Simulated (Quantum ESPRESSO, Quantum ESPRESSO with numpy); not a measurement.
## CdH2 (invented, CdI2 type): electron mobility, acoustic against temperature, fitted and tested on a withheld row

System: CdH2 (invented, CdI2 type), 1 Cd and 2 H in the cell, space group P-3m1. Cell as run: a = 3.170, b = 3.170, c = 5.156 Å, angles 90.0, 90.0, 120.0°, 3 atoms. From the study “CdH2 (invented, CdI2 type): polar coupling, polarons and model mobilities”.

Method: DFT PBE, scalar-relativistic, plane waves, SG15 norm-conserving pseudopotentials (Quantum ESPRESSO 7.5). Settings shared by all rows: cutoff 60 Ry, fixed occupations. The relaxation-time mobilities include in-scattering, computed again from the inputs after a first pass without it. The continuum model cannot tell whether a carrier traps itself on a few atoms, as holes do in many halides and oxides. Two models stand side by side: the polaron model dresses the carrier and counts polar modes alone, while the relaxation-time model keeps the bare mass and adds acoustic and impurity scattering, so their mobilities need not agree. Hellwarth's formula also reads low where kT is well under the phonon energy, by about 3kT/2ħω. These are closed-form models on parabolic, isotropic bands, good for trends.

Models at n = N_ionised = 1e16 cm^-3; no intervalley or optical deformation scattering.

The table, with one value held back:

| temperature (K) | electron mobility, acoustic (cm²/Vs) |
| --- | --- |
| 100 | 7110 |
| 150 | 3870 |
| 200 | 2520 |
| 300 | 1370 |
| 400 | 889 |
| 500 | ? |
| 700 | 384 |

What electron mobility, acoustic should the row at temperature = 500 K hold? Fit a suitable law to the other rows.

**Law.** Phonon-limited mobilities often follow a power of the temperature over a limited range, a straight line of ln μ against ln T. Only rows from 200 K up are used. In symbols, ln μ = c0 + c1 ln T, with electron mobility, acoustic in cm²/Vs.

**Fit.** Least squares on 4 rows: the means are 5.88617 for ln T and 6.94882 for ln μ; the sums about the means are Sxx = 0.832076 and Sxy = -1.24959. So c1 = Sxy/Sxx = -1.5018 and c0 = 6.94882 − c1 × 5.88617 = 15.789.

| temperature (K) | ln T | ln μ | computed | fit | computed − fit |
| --- | --- | --- | --- | --- | --- |
| 200 | 5.2983 | 7.8320 | 2520 | 2520.0 | 0.0 |
| 300 | 5.7038 | 7.2226 | 1370 | 1370.6 | -0.6 |
| 400 | 5.9915 | 6.7901 | 889 | 889.8 | -0.8 |
| 700 | 6.5511 | 5.9506 | 384 | 384.0 | 0.0 |

The exponent is c1 = -1.5, so μ goes as T^-1.5 over this range. This recovers the T^(−3/2) law that the deformation-potential formula has built in.

**Prediction.** At temperature = 500 K, ln T = 6.2146, the fit gives ln μ = 6.4559, so the law predicts 636.5 cm²/Vs. The computed value is 636 cm²/Vs, within one unit of its last digit of the prediction. The row lies between fitted rows, so this is an interpolation.

Wall times in the study that this comes from, which may hold more runs than are used here (PBE, CdH2, 3 atoms, cutoff 60 Ry), on shared hosts:

| program | run | k-mesh | dense mesh | hardware | runs | wall time |
| --- | --- | --- | --- | --- | --- | --- |
| Quantum ESPRESSO's pw.x | SCF | 6×6×4 | – | 4 MPI ranks of Arm Neoverse V1 | 1 | 4.1 s |
| Quantum ESPRESSO's pw.x | cell relaxation | 9×9×4 | – | 4 MPI ranks of Arm Neoverse V1 | 1 | 1.8 min |
| Quantum ESPRESSO's pw.x | SCF | 9×9×4 | – | 4 MPI ranks of Arm Neoverse V1 | 1 | 6.6 s |
| Quantum ESPRESSO's pw.x | states at fixed density | 18×18×8 | 18×18×8 | 4 MPI ranks of Arm Neoverse V1 | 1 | 28 s |
| Quantum ESPRESSO's pw.x | bands at fixed density | – | – | 4 MPI ranks of Arm Neoverse V1 | 10 | 0.98 to 11 s each |
| Quantum ESPRESSO's pw.x | relaxation of atoms | 9×9×4 | – | 4 MPI ranks of Arm Neoverse V1 | 6 | 22 to 50 s each |
| Quantum ESPRESSO's ph.x | phonons by linear response | 9×9×4 | – | 4 MPI ranks of Arm Neoverse V1 | 1 | 2.6 min |
| Quantum ESPRESSO's dynmat.x | zone-centre modes, IR and Raman | 9×9×4 | – | 1 thread of Arm Neoverse V1 | 3 | 0.45 to 0.46 s each |

Each time is that of one step. Some steps read the files of earlier runs, which need not all be listed here.

[Hosts, paths, dates, database ids (printed as entryN), source tags and the programs' standing remarks are cut or masked in the printed files.]
